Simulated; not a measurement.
## bond stretched by 2.5 Å, between Pt atomic chains under bias

Aim: the current at finite bias, with the potential solved under it.

Method: DFT PBE, plane waves, PAW; current against voltage, self-consistent under bias.

### Step 1. Set-up

The cell holds 34 atoms: 34 Pt. Cell: a = 6.000 Å, b = 6.000 Å, c = 95.040 Å, α = 90.0°, β = 90.0°, γ = 90.0°. Electrodes: Pt atomic chain; the apex atoms were set 4.880 Å apart. Regions: lower lead, 17 atoms (17 Pt); upper lead, 17 atoms (17 Pt). Vacuum lies along a, b and c.

### Step 2. The sweep under bias

Vacuum beyond both ends lets the two leads hold different Fermi levels, and the density is solved anew at each bias. Each lead has 17 atoms, since a wire screens slowly.

input.yaml reads:

```yaml
crystal:
  lattice:
    - [6.0, 0.0, 0.0]
    - [0.0, 6.0, 0.0]
    - [0.0, 0.0, 95.04]
  atoms:
    - { symbol: Pt, position: [0.5, 0.5, 0.0], spin: 0.6 }
    - { symbol: Pt, position: [0.5, 0.5, 0.025042088], spin: 0.6 }
    - { symbol: Pt, position: [0.5, 0.5, 0.050084175], spin: 0.6 }
    - { symbol: Pt, position: [0.5, 0.5, 0.075126263], spin: 0.6 }
    - { symbol: Pt, position: [0.5, 0.5, 0.10016835], spin: 0.6 }
    - { symbol: Pt, position: [0.5, 0.5, 0.125210438], spin: 0.6 }
    - { symbol: Pt, position: [0.5, 0.5, 0.150252525], spin: 0.6 }
    - { symbol: Pt, position: [0.5, 0.5, 0.175294613], spin: 0.6 }
    - { symbol: Pt, position: [0.5, 0.5, 0.2003367], spin: 0.6 }
    - { symbol: Pt, position: [0.5, 0.5, 0.225378788], spin: 0.6 }
    - { symbol: Pt, position: [0.5, 0.5, 0.250420875], spin: 0.6 }
    - { symbol: Pt, position: [0.5, 0.5, 0.275462963], spin: 0.6 }
    - { symbol: Pt, position: [0.5, 0.5, 0.300505051], spin: 0.6 }
    - { symbol: Pt, position: [0.5, 0.5, 0.325547138], spin: 0.6 }
    - { symbol: Pt, position: [0.5, 0.5, 0.350589226], spin: 0.6 }
    - { symbol: Pt, position: [0.5, 0.5, 0.375631313], spin: 0.6 }
    - { symbol: Pt, position: [0.5, 0.5, 0.400673401], spin: 0.6 }
    - { symbol: Pt, position: [0.5, 0.5, 0.452020202], spin: 0.6 }
    - { symbol: Pt, position: [0.5, 0.5, 0.47706229], spin: 0.6 }
    - { symbol: Pt, position: [0.5, 0.5, 0.502104377], spin: 0.6 }
    - { symbol: Pt, position: [0.5, 0.5, 0.527146465], spin: 0.6 }
    - { symbol: Pt, position: [0.5, 0.5, 0.552188552], spin: 0.6 }
    - { symbol: Pt, position: [0.5, 0.5, 0.57723064], spin: 0.6 }
    - { symbol: Pt, position: [0.5, 0.5, 0.602272727], spin: 0.6 }
    - { symbol: Pt, position: [0.5, 0.5, 0.627314815], spin: 0.6 }
    - { symbol: Pt, position: [0.5, 0.5, 0.652356902], spin: 0.6 }
    - { symbol: Pt, position: [0.5, 0.5, 0.67739899], spin: 0.6 }
    - { symbol: Pt, position: [0.5, 0.5, 0.702441077], spin: 0.6 }
    - { symbol: Pt, position: [0.5, 0.5, 0.727483165], spin: 0.6 }
    - { symbol: Pt, position: [0.5, 0.5, 0.752525253], spin: 0.6 }
    - { symbol: Pt, position: [0.5, 0.5, 0.77756734], spin: 0.6 }
    - { symbol: Pt, position: [0.5, 0.5, 0.802609428], spin: 0.6 }
    - { symbol: Pt, position: [0.5, 0.5, 0.827651515], spin: 0.6 }
    - { symbol: Pt, position: [0.5, 0.5, 0.852693603], spin: 0.6 }
magnetization:
  spin_polarized: true
kpoints:
  mp_grid: { grid: [1, 1, 1] }
scf:
  occupations: { method: fermi_dirac, width: 0.1 }
hamiltonian:
  xc: pbe
output:
  current_voltage:
    leads: [[10, 11], [22, 23]]
    bias: [0.3, 0.6, 1.0, 1.5]
    electrode_ends: [16, 17]
    kmesh: [1, 1]
  write_potential: true
  write_density: true
  volumetric_format: npy
basis:
  ecutwfc: "340 eV"
```

Started as:

```bash
dft run input.yaml --threads 4 --pin off --max-ram 16384MiB --backend cpu --events-out ev --progress --plain --runs-dir out
```

Numbers of over 12 decimals in the logs are rounded to 6 here.

The program printed:

```text
Warning: basis.ecutwfc = 340 eV is below the records' recommended 420 eV, and the density's cutoff is lower with it unless basis.ecutrho_ratio is high enough to keep the records' density cutoff: compare with a run at a higher cutoff
Engine: dft, aarch64-unknown-linux-gnu
Pseudopotentials: kind: paw
Pseudopotential: Pt, paw, valence charge 18, recommended cutoff 420 eV (normal), Pt.paw
Functional definition: PBE
  parameter kappa = 0.804
  parameter beta = 0.066725
  exchange = pbe_x(kappa = kappa, mu = beta*pi^2/3)
  correlation = pbe_c(beta = beta)
Crystal: 34 atoms, lattice volume = 3421.440 Å³
Basis set: ecut = 340 eV, 48481 PW (Γ)
Bands: 380, of which v1, the nominal top of the filled ones, is band 306 counted from 1 (305 counted from 0)
Symmetry: 16 space group operations
Space group: P4/mmm (ITA 123), of the structure as read, at distance tolerance 1.5e-4 Å
Magnetic group: BNS 123.339 (UNI 999), of the structure as read, at distance tolerance 1.5e-4 Å
k-points: 1
Non-local potential: Pt, projectors of the file, l = 0: 3, l = 1: 2, l = 2: 2, l = 3: 1
PAW form: soft (Blöchl's): semilocal exchange-correlation on the pseudo side does not see the compensation charge
PAW one-centre angular grid: Pt, 590 points (default); XC on 64 Gauss nodes
Initial density: superposition of atomic densities (neutral atoms: chi_scale 0, normalization atom)
Starting moments: Σ|m| = 20.4 μB on 34 of 34 sites
Initial wavefunctions: pseudopotential atomic-orbital guess
Functional: x = pbe(κ = 0.804, μ = 0.219515), c = pbe(β = 0.066725)
SCF iter   1: F=—  HF=-425689.863093 eV  |F-HF|=—  |Δ(HF+E_count)|=         —  Δρ=2.08e-2 (↑2.08e-2 ↓1.41e-2)  dr2=2.73e1  dr2_m=1.93e0  M=6.860 μB ∫|m|=7.001 μB  β_m=0.30  ethr=3.10e-3  ⟨swp⟩=6.0  Hψ=2822  notcnv=0  defer=26
Mixer restart at iter 1: flushing history
preconditioner: auto → none  [metal: Δε(μ)=0.082 eV  Ē_g=5.221 eV  σ=0.100 eV  W_gap=0.20  n_scr=444 (ndim 8)  ℏωp=11.7 eV  f_vac=0.639  D(μ)=71.70/eV (n_scr^D=410)  sad-step TF]
SCF iter   2: F=—  HF=-425691.628018 eV  |F-HF|=—  |Δ(HF+E_count)|=    1.76e0  Δρ=1.41e-2 (↑1.41e-2 ↓1.00e-2)  dr2=1.21e1  dr2_m=1.16e0  M=5.912 μB ∫|m|=6.092 μB  β_m=0.57  ethr=3.10e-3  ⟨swp⟩=2.0  Hψ=886  notcnv=0  defer=50
SCF iter   3: F=—  HF=-425722.811314 eV  |F-HF|=—  |Δ(HF+E_count)|=    3.12e1  Δρ=2.12e-2 (↑1.54e-2 ↓2.12e-2)  dr2=2.59e3  dr2_m=5.47e-1  M=3.570 μB ∫|m|=3.717 μB  β_m=0.30  ethr=1.98e-3  ⟨swp⟩=6.5  Hψ=2179  notcnv=0  defer=75  recentre
SCF iter   4: F=—  HF=-425697.501366 eV  |F-HF|=—  |Δ(HF+E_count)|=    2.53e1  Δρ=9.39e-3 (↑7.32e-3 ↓9.39e-3)  dr2=9.54e2  dr2_m=2.35e-1  M=4.558 μB ∫|m|=5.154 μB  β_m=0.17  ethr=1.98e-3  ⟨swp⟩=3.0  Hψ=1147  notcnv=0  defer=58
SCF iter   5: F=—  HF=-425724.317732 eV  |F-HF|=—  |Δ(HF+E_count)|=    2.68e1  Δρ=2.74e-2 (↑1.67e-2 ↓2.74e-2)  dr2=1.17e4  dr2_m=2.05e0  M=7.655 μB ∫|m|=8.288 μB  β_m=0.09  ethr=1.98e-3  ⟨swp⟩=3.0  Hψ=990  notcnv=0  defer=67  recentre
SCF iter   6: F=—  HF=-425694.262042 eV  |F-HF|=—  |Δ(HF+E_count)|=    3.01e1  Δρ=4.21e-3 (↑3.54e-3 ↓4.21e-3)  dr2=6.21e0  dr2_m=1.83e-1  M=3.766 μB ∫|m|=4.340 μB  β_m=0.09  ethr=1.98e-3  ⟨swp⟩=2.5  Hψ=929  notcnv=0  defer=57
SCF iter   7: F=—  HF=-425694.274294 eV  |F-HF|=—  |Δ(HF+E_count)|=   1.23e-2  Δρ=2.10e-3 (↑1.30e-3 ↓2.10e-3)  dr2=3.93e0  dr2_m=3.75e-2  M=3.465 μB ∫|m|=4.478 μB  β_m=0.08  ethr=1.01e-3  ⟨swp⟩=2.0  Hψ=882  notcnv=0  defer=57
SCF iter   8: F=—  HF=-425694.302773 eV  |F-HF|=—  |Δ(HF+E_count)|=   2.85e-2  Δρ=1.71e-3 (↑1.53e-3 ↓1.71e-3)  dr2=4.22e0  dr2_m=3.25e-2  M=3.110 μB ∫|m|=4.127 μB  β_m=0.06  ethr=6.43e-4  ⟨swp⟩=2.0  Hψ=876  notcnv=0  defer=57
SCF iter   9: F=—  HF=-425694.254492 eV  |F-HF|=—  |Δ(HF+E_count)|=   4.83e-2  Δρ=1.14e-3 (↑1.14e-3 ↓9.28e-4)  dr2=2.71e-1  dr2_m=2.35e-2  M=3.024 μB ∫|m|=4.093 μB  β_m=0.09  ethr=6.43e-4  ⟨swp⟩=1.0  Hψ=760  notcnv=0  defer=57
[...]
iteration 38: the SCF's residuals had fallen too slowly under its mixing. It goes on by minimising its free energy, and can end on another state than longer mixing would; under `scf.algorithm: density_mixing` no SCF does so, but by `scf.convergence.dm_fallback`
[...]
SCF iter  40: F=—  HF=-425694.285433 eV  |F-HF|=—  |Δ(HF+E_count)|=   1.75e-6  Δρ=5.71e-6 (↑4.51e-6 ↓5.71e-6)  dr2=8.74e-5  dr2_m=4.53e-8  M=1.933 μB ∫|m|=3.173 μB  ethr=5.31e-9  ⟨swp⟩=2.0  Hψ=1814  notcnv=0
SCF iter  41: F=—  HF=-425694.285433 eV  |F-HF|=—  |Δ(HF+E_count)|=   1.32e-8  Δρ=3.34e-6 (↑3.11e-6 ↓3.34e-6)  dr2=9.81e-5  dr2_m=1.00e-8  M=1.924 μB ∫|m|=3.156 μB  ethr=5.31e-9  ⟨swp⟩=2.0  Hψ=1844  notcnv=0
SCF iter  42: F=—  HF=-425694.285433 eV  |F-HF|=—  |Δ(HF+E_count)|=   6.87e-8  Δρ=2.57e-6 (↑2.17e-6 ↓2.57e-6)  dr2=5.97e-5  dr2_m=4.12e-9  M=1.919 μB ∫|m|=3.148 μB  ethr=5.31e-9  ⟨swp⟩=1.5  Hψ=1687  notcnv=0
SCF iter  43: F=—  HF=-425694.285433 eV  |F-HF|=—  |Δ(HF+E_count)|=   6.95e-8  Δρ=1.20e-6 (↑1.02e-6 ↓1.20e-6)  dr2=1.55e-5  dr2_m=1.06e-9  M=1.918 μB ∫|m|=3.147 μB  ethr=5.31e-9  ⟨swp⟩=1.0  Hψ=1528  notcnv=0
SCF iter  44: F=—  HF=-425694.285433 eV  |F-HF|=—  |Δ(HF+E_count)|=   1.51e-8  Δρ=7.56e-7 (↑7.10e-7 ↓7.56e-7)  dr2=7.83e-6  dr2_m=3.48e-10  M=1.918 μB ∫|m|=3.146 μB  ethr=2.53e-9  ⟨swp⟩=1.0  Hψ=1528  notcnv=0
SCF iter  45: F=—  HF=-425694.285433 eV  |F-HF|=—  |Δ(HF+E_count)|=   6.05e-9  Δρ=5.17e-7 (↑4.74e-7 ↓5.17e-7)  dr2=3.34e-6  dr2_m=1.55e-10  M=1.917 μB ∫|m|=3.146 μB  ethr=1.28e-9  ⟨swp⟩=1.0  Hψ=1528  notcnv=0
SCF iter  46: F=—  HF=-425694.285433 eV  |F-HF|=—  |Δ(HF+E_count)|=   1.98e-9  Δρ=3.95e-7 (↑3.53e-7 ↓3.95e-7)  dr2=1.90e-6  dr2_m=8.48e-11  M=1.917 μB ∫|m|=3.145 μB  ethr=5.45e-10  ⟨swp⟩=1.0  Hψ=1528  notcnv=0
SCF iter  47: F=—  HF=-425694.285433 eV  |F-HF|=—  |Δ(HF+E_count)|=   1.11e-9  Δρ=3.02e-7 (↑2.72e-7 ↓3.02e-7)  dr2=1.09e-6  dr2_m=5.03e-11  M=1.917 μB ∫|m|=3.145 μB  ethr=3.11e-10  ⟨swp⟩=1.0  Hψ=1528  notcnv=0
SCF iter  48: F=-425694.285433 eV  HF=-425694.285433 eV  |F-HF|=2.01e-8  |Δ(HF+E_count)|=   1.34e-9  Δρ=4.00e-8 (↑3.68e-8 ↓4.00e-8)  dr2=2.08e-8  dr2_m=1.01e-12  M=1.917 μB ∫|m|=3.145 μB  ethr=1.63e-11  ⟨swp⟩=1.0  Hψ=1528  notcnv=0
SCF iter  49: F=-425694.285433 eV  HF=-425694.285433 eV  |F-HF|=2.42e-8  |Δ(HF+E_count)|=    0.00e0  Δρ=4.29e-8 (↑4.01e-8 ↓4.29e-8)  dr2=2.42e-8  dr2_m=1.03e-12  M=1.917 μB ∫|m|=3.145 μB  ethr=3.40e-12  ⟨swp⟩=1.0  Hψ=1528  notcnv=0
SCF 1 converged in 49 iterations: F = -425694.285433 eV  dr2 = 2.42e-8
  greatest PAW one-centre occupation: 1.000 electrons in one spin orbital (limit 2), on the Pt atom at site 31 (counted from 0), in its partial waves of l = 0
[...]
smearing (spin ↓): bands 304 to 307 share 1.685 electrons (they would hold 1.042 with every lower band full and every higher one empty; bands counted from 0; each is filled to between 0.4147 and 0.4279 of a full level; at each k-point the levels lie within 5.4e-3 eV, against a smearing width of 0.1000 eV). The entropy term TS of this state is 2.1561 eV
bias +0 V, iteration  1: dr2 1.67e1 eV, mean Fermi level -1.7318 eV
bias +0 V, iteration  2: dr2 5.26e0 eV, mean Fermi level -1.7380 eV
bias +0 V, iteration  3: dr2 2.16e-1 eV, mean Fermi level -1.7451 eV
bias +0 V, iteration  4: dr2 7.87e-2 eV, mean Fermi level -1.7480 eV
bias +0 V, iteration  5: dr2 2.92e-2 eV, mean Fermi level -1.7410 eV
bias +0 V, iteration  6: dr2 1.28e-1 eV, mean Fermi level -1.7450 eV
bias +0 V, iteration  7: dr2 2.29e-2 eV, mean Fermi level -1.7433 eV
bias +0 V, iteration  8: dr2 1.07e-2 eV, mean Fermi level -1.7410 eV
bias +0 V, iteration  9: dr2 2.02e-3 eV, mean Fermi level -1.7418 eV
bias +0 V, iteration 10: dr2 7.38e-4 eV, mean Fermi level -1.7422 eV
bias +0 V, iteration 11: dr2 5.10e-5 eV, mean Fermi level -1.7425 eV
bias +0 V, iteration 12: dr2 4.61e-5 eV, mean Fermi level -1.7424 eV
bias +0 V, iteration 13: dr2 9.06e-5 eV, mean Fermi level -1.7424 eV
bias +0 V, iteration 14: dr2 8.20e-6 eV, mean Fermi level -1.7424 eV
bias +0 V, iteration 15: dr2 1.58e-5 eV, mean Fermi level -1.7424 eV
bias +0 V, iteration 16: dr2 2.01e-6 eV, mean Fermi level -1.7424 eV
bias +0 V, iteration 17: dr2 5.96e-6 eV, mean Fermi level -1.7424 eV
bias +0 V, iteration 18: dr2 3.11e-7 eV, mean Fermi level -1.7424 eV
bias +0 V, iteration 19: dr2 2.94e-7 eV, mean Fermi level -1.7424 eV
bias +0 V, iteration 20: dr2 5.29e-8 eV, mean Fermi level -1.7424 eV
bias +0.3 V, iteration  1: dr2 5.10e2 eV, mean Fermi level -1.7379 eV
bias +0.3 V, iteration  2: dr2 5.53e0 eV, mean Fermi level -1.7432 eV
bias +0.3 V, iteration  3: dr2 4.93e0 eV, mean Fermi level -1.7439 eV
bias +0.3 V, iteration  4: dr2 1.49e-1 eV, mean Fermi level -1.7446 eV
bias +0.3 V, iteration  5: dr2 9.99e-2 eV, mean Fermi level -1.7433 eV
bias +0.3 V, iteration  6: dr2 2.56e-2 eV, mean Fermi level -1.7427 eV
bias +0.3 V, iteration  7: dr2 7.27e-3 eV, mean Fermi level -1.7422 eV
bias +0.3 V, iteration  8: dr2 9.23e-4 eV, mean Fermi level -1.7424 eV
bias +0.3 V, iteration  9: dr2 1.98e-4 eV, mean Fermi level -1.7422 eV
bias +0.3 V, iteration 10: dr2 8.02e-5 eV, mean Fermi level -1.7422 eV
bias +0.3 V, iteration 11: dr2 1.14e-4 eV, mean Fermi level -1.7422 eV
bias +0.3 V, iteration 12: dr2 6.40e-5 eV, mean Fermi level -1.7422 eV
bias +0.3 V, iteration 13: dr2 2.99e-5 eV, mean Fermi level -1.7421 eV
bias +0.3 V, iteration 14: dr2 1.90e-5 eV, mean Fermi level -1.7421 eV
bias +0.3 V, iteration 15: dr2 1.21e-5 eV, mean Fermi level -1.7422 eV
bias +0.3 V, iteration 16: dr2 4.23e-6 eV, mean Fermi level -1.7422 eV
bias +0.3 V, iteration 17: dr2 9.03e-7 eV, mean Fermi level -1.7422 eV
bias +0.3 V, iteration 18: dr2 9.39e-8 eV, mean Fermi level -1.7422 eV
bias +0.6 V, iteration  1: dr2 2.34e-3 eV, mean Fermi level -1.7418 eV
bias +0.6 V, iteration  2: dr2 7.44e-4 eV, mean Fermi level -1.7417 eV
[...]
bias +1.5 V, iteration  8: dr2 4.61e-5 eV, mean Fermi level -1.7404 eV
bias +1.5 V, iteration  9: dr2 1.16e-4 eV, mean Fermi level -1.7404 eV
bias +1.5 V, iteration 10: dr2 2.72e-5 eV, mean Fermi level -1.7404 eV
bias +1.5 V, iteration 11: dr2 1.45e-5 eV, mean Fermi level -1.7404 eV
bias +1.5 V, iteration 12: dr2 7.21e-6 eV, mean Fermi level -1.7404 eV
bias +1.5 V, iteration 13: dr2 4.03e-6 eV, mean Fermi level -1.7404 eV
bias +1.5 V, iteration 14: dr2 2.32e-6 eV, mean Fermi level -1.7404 eV
bias +1.5 V, iteration 15: dr2 1.89e-6 eV, mean Fermi level -1.7404 eV
bias +1.5 V, iteration 16: dr2 1.46e-6 eV, mean Fermi level -1.7404 eV
bias +1.5 V, iteration 17: dr2 7.17e-7 eV, mean Fermi level -1.7404 eV
bias +1.5 V, iteration 18: dr2 3.53e-7 eV, mean Fermi level -1.7404 eV
bias +1.5 V, iteration 19: dr2 6.87e-8 eV, mean Fermi level -1.7404 eV
transmission: 12 of 118 steps passed
transmission: 24 of 118 steps passed
[...]
transmission: 122 of 122 steps passed
WARN: The output density's exchange-correlation potential varies sharply where the density is thin. Do not read a vacuum level from v_tot or v_xc, or from such a field of the output density. On a cell that repeats whose density bears no net charge and no dipole along the vacuum's axis use v_es (v_loc + v_h of the components); under efield.dipole_correction with no amplitude use v_es + v_field, which holds any externa [...]
SCF converged after 49 iterations
Stability not told: the SCF's own minimisation came to no verdict on its close, and a probe of this close gave no reading; the lowest value that the minimisation read is 1.2e-1 (residual 1.8e-1): no lower mode is shown, and none is ruled out
Magnetization: 1.9170 μB (306.9585 up, 305.0415 down)
Absolute magnetization: 3.1481 μB (∫|ρ↑−ρ↓|, with the PAW one-centre terms)
Spin contamination: 0.1170 ħ² per cell (⟨S²⟩ above its minimum at these occupations)
Per-site moments (μB) at R_I (Å): [(0.208605, 0.981750), (0.156498, 0.981749978748), (0.027087, 0.981749978748), (-0.056077, 0.981750), (-0.033292, 0.981750), (0.033782, 0.981750), (0.043617, 0.981750), (-0.00434583, 0.981750), (-0.037460, 0.981750), (-0.00442617, 0.981750), (0.043792, 0.981750), (0.033930, 0.981750), (-0.033308, 0.981750), (-0.056282, 0.981750), (0.026836, 0.981750), (0.156896, 0.981750), (0.210007, [...]
Free energy (F): -425694.285433 eV
Harris-Foulkes:  -425694.285433 eV  (|F-HF|=2.42e-8)
Internal energy: -425692.129338 eV  (E = F + TS)
E sigma→0 (E₀):  -425693.207386 eV
Entropy (-TS):   -2.156095 eV (-63.415 meV/atom)
Fermi energy:    -1.764236 eV
--- Per-component energies (eV) ---
  E_band       = -18835.680460
  E_kinetic    = 21621.355211
  E_local      = -338971.527871  (includes V_loc(G=0)·N_el)
  E_nonlocal   = 6854.620397
  E_hartree    = 155843.259803
  E_xc         = -8790.062260
  E_vxc        = -10135.822880  (∫ρ·V_xc dr)
  E_paw        = -321472.918501  (= ΣΔE_a)
  E_vpaw       = -9890.888660  (= ΣTr[D̂ρ^β])
  E_aug_tail   = 0.019325  (compensation charges beyond the density's cutoff)
  E_ewald      = 59223.124559
  E_smearing   = -2.156095  (= −TS)
  E_closure    = -0.000000  (closes the sum)
  Σ components = -425694.285433   (vs F -425694.285433, Δ=0.00e0)
--- Band table (eV) ---
  k-point 0 ↑: bands = [... 302 lower, -1.8654, -1.8635, -1.8263, -1.8263, -1.8212, -1.8212, -1.6974, -1.6959, ... 70 higher]
  k-point 0 ↓: bands = [... 302 lower, -1.7959, -1.7935, -1.7352, -1.7352, -1.7298, -1.7298, -1.6511, -1.6492, ... 70 higher]
--- Current–voltage curve ---
  leads      : [10, 11] from 95.04 to 133.12 and [22, 23] from 138.00 to 176.08 Å, reservoirs outside 119.27 and 151.85
  electrodes : end at 133.12 and 138.00 Å
  density    : 417 bands, filled at a thermal energy of 2.585e-2 eV; current at 300 K
  bias (V)   current (A)   every other point   every other energy   edges, levels   drop (V)   electrons moved   misfit (meV)   iterations
        +0      0.0000e0                   -             0.0000e0        0.0000e0     +0.000            0.00e0           59.9   20
      +0.3     1.8628e-6                   -            1.8631e-6      1.9829e-11     +0.289           1.55e-2           60.9   18
      +0.6     3.4316e-6                   -            3.4316e-6      1.9928e-12     +0.581           3.12e-2           61.9   9
        +1     5.1221e-6                   -            5.1221e-6      1.3819e-12     +0.971           5.22e-2           63.1   13
      +1.5     7.1078e-6                   -            7.1079e-6      2.6458e-10     +1.461           7.86e-2           64.9   19
  At 0 V the conductance is 6.3411e-6 S, 1.7614e13 S/m².
```

It took 83 min on 4 threads of Arm Neoverse V1, shared host; peak memory 8.8 GiB; 5.4 h of CPU time.

This step gave:

- conductance at zero bias: 0.08184 G₀
- current at the highest bias: 7.108 μA
- largest misfit of the leads: 64.87 meV

Cell area 36.000 Å^2. The current through one cell by bias:

| bias (V) | current (μA) | current ampere up (μA) | current ampere dn (μA) |
| --- | --- | --- | --- |
| 0.000 | 0 | 0 | 0 |
| 0.300 | 1.86 | 1.03 | 0.836 |
| 0.600 | 3.43 | 1.87 | 1.56 |
| 1.000 | 5.12 | 2.80 | 2.32 |
| 1.500 | 7.11 | 3.96 | 3.15 |

Bias 0 V. The transmission and channels at 0 V by energy, zero at the mean Fermi level:

| energy (eV) | transmission, up | transmission, down | channels left up | channels left dn | channels right up | channels right dn |
| --- | --- | --- | --- | --- | --- | --- |
| -0.259 | 0.0800 | 0.0511 | 4 | 4 | 4 | 4 |
| -0.233 | 0.0819 | 0.0536 | 4 | 4 | 4 | 4 |
| -0.207 | 0.0836 | 0.0561 | 4 | 4 | 4 | 4 |
| -0.181 | 0.0850 | 0.0586 | 4 | 4 | 4 | 4 |
| -0.155 | 0.0862 | 0.0611 | 4 | 4 | 4 | 4 |
| -0.129 | 0.0872 | 0.0634 | 4 | 4 | 4 | 4 |
| -0.103 | 0.0880 | 0.0657 | 4 | 4 | 4 | 4 |
| -0.078 | 0.0887 | 0.0679 | 4 | 4 | 4 | 4 |
| -0.052 | 0.0893 | 0.0700 | 4 | 4 | 4 | 4 |
| -0.026 | 0.0898 | 0.0719 | 4 | 4 | 4 | 4 |
| 0.000 | 0.0903 | 0.0737 | 4 | 4 | 4 | 4 |
| 0.026 | 0.0907 | 0.0753 | 4 | 4 | 4 | 4 |
| 0.052 | 0.0911 | 0.0768 | 4 | 4 | 4 | 4 |
| 0.078 | 0.0915 | 0.0783 | 4 | 4 | 4 | 4 |
| 0.103 | 0.0920 | 0.0797 | 4 | 4 | 4 | 4 |
| 0.129 | 0.0926 | 0.0812 | 4 | 4 | 4 | 4 |
| 0.155 | 0.0933 | 0.0830 | 4 | 4 | 4 | 4 |
| 0.181 | 0.0944 | 0.0857 | 4 | 4 | 4 | 4 |
| 0.207 | 0.0964 | 0.0902 | 4 | 4 | 4 | 4 |
| 0.233 | 0.101 | 0.0968 | 4 | 4 | 4 | 4 |
| 0.259 | 0.0676 | 0.103 | 3 | 4 | 3 | 4 |

Bias 0.6 V. The transmission and channels at 0.6 V by energy, zero at the mean Fermi level:

| energy (eV) | transmission, up | transmission, down | channels left up | channels left dn | channels right up | channels right dn |
| --- | --- | --- | --- | --- | --- | --- |
| -0.569 | 0.0494 | 0.0332 | 6 | 6 | 4 | 4 |
| -0.491 | 0.0536 | 0.0368 | 6 | 6 | 4 | 4 |
| -0.414 | 0.0582 | 0.0405 | 6 | 6 | 4 | 4 |
| -0.336 | 0.0630 | 0.0444 | 6 | 6 | 4 | 4 |
| -0.233 | 0.0698 | 0.0498 | 6 | 6 | 4 | 4 |
| -0.155 | 0.0752 | 0.0543 | 4 | 6 | 4 | 4 |
| -0.078 | 0.0819 | 0.0607 | 4 | 4 | 4 | 4 |
| -0.052 | 0.0937 | 0.0642 | 4 | 4 | 3 | 4 |
| 0.000 | 0.0787 | 0.0708 | 4 | 4 | 3 | 4 |
| 0.078 | 0.0831 | 0.0749 | 4 | 4 | 3 | 3 |
| 0.155 | 0.0862 | 0.0790 | 4 | 4 | 3 | 3 |
| 0.233 | 0.0887 | 0.0827 | 4 | 4 | 3 | 3 |
| 0.336 | 0.0917 | 0.0856 | 4 | 4 | 3 | 3 |
| 0.414 | 0.0944 | 0.0865 | 4 | 4 | 3 | 3 |
| 0.491 | 0.0958 | 0.0872 | 4 | 4 | 1 | 3 |
| 0.543 | 0.107 | 0.0900 | 3 | 4 | 1 | 3 |
| 0.569 | 0.0883 | 0.0918 | 3 | 4 | 1 | 3 |

Bias 1.5 V. Transmission and channels at 1.5 V against energy, zero at the mean Fermi level:

| energy (eV) | transmission, up | transmission, down | channels left up | channels left dn | channels right up | channels right dn |
| --- | --- | --- | --- | --- | --- | --- |
| -1.008 | 0.0259 | 0.0132 | 4 | 3 | 4 | 4 |
| -0.957 | 0.0467 | 0.0159 | 4 | 4 | 4 | 4 |
| -0.905 | 0.0337 | 0.0174 | 4 | 4 | 4 | 4 |
| -0.801 | 0.0304 | 0.0214 | 5 | 4 | 4 | 4 |
| -0.698 | 0.0367 | 0.0265 | 6 | 6 | 4 | 4 |
| -0.595 | 0.0462 | 0.0320 | 6 | 6 | 4 | 4 |
| -0.491 | 0.0445 | 0.0376 | 6 | 6 | 3 | 4 |
| -0.388 | 0.0496 | 0.0442 | 6 | 6 | 3 | 4 |
| -0.310 | 0.0497 | 0.0458 | 6 | 6 | 3 | 3 |
| -0.207 | 0.0514 | 0.0476 | 6 | 6 | 3 | 3 |
| -0.103 | 0.0552 | 0.0488 | 6 | 6 | 3 | 3 |
| 0.000 | 0.0613 | 0.0500 | 6 | 6 | 3 | 3 |
| 0.103 | 0.0657 | 0.0520 | 6 | 6 | 1 | 3 |
| 0.207 | 0.0736 | 0.0553 | 6 | 6 | 1 | 1 |
| 0.310 | 0.0822 | 0.0610 | 4 | 6 | 1 | 1 |
| 0.388 | 0.0888 | 0.0662 | 4 | 4 | 1 | 1 |
| 0.491 | 0.0969 | 0.0742 | 4 | 4 | 1 | 1 |
| 0.595 | 0.104 | 0.0823 | 4 | 4 | 1 | 1 |
| 0.698 | 0.110 | 0.0894 | 4 | 4 | 1 | 1 |
| 0.801 | 0.115 | 0.0953 | 4 | 4 | 1 | 1 |
| 0.905 | 0.121 | 0.100 | 4 | 4 | 1 | 1 |
| 0.982 | 0.131 | 0.107 | 4 | 4 | 1 | 1 |
| 1.008 | 0.111 | 0.110 | 3 | 4 | 1 | 1 |

[end of part 1 of 2]

[Logs are printed without paths, hosts, clocks, repeated set-up lines and the standing remarks that a program may print on its own settings, such as how far it seeks lower states.]

[Hosts, paths, dates, database ids (printed as entryN), source tags and the programs' standing remarks are cut or masked in the printed files.]
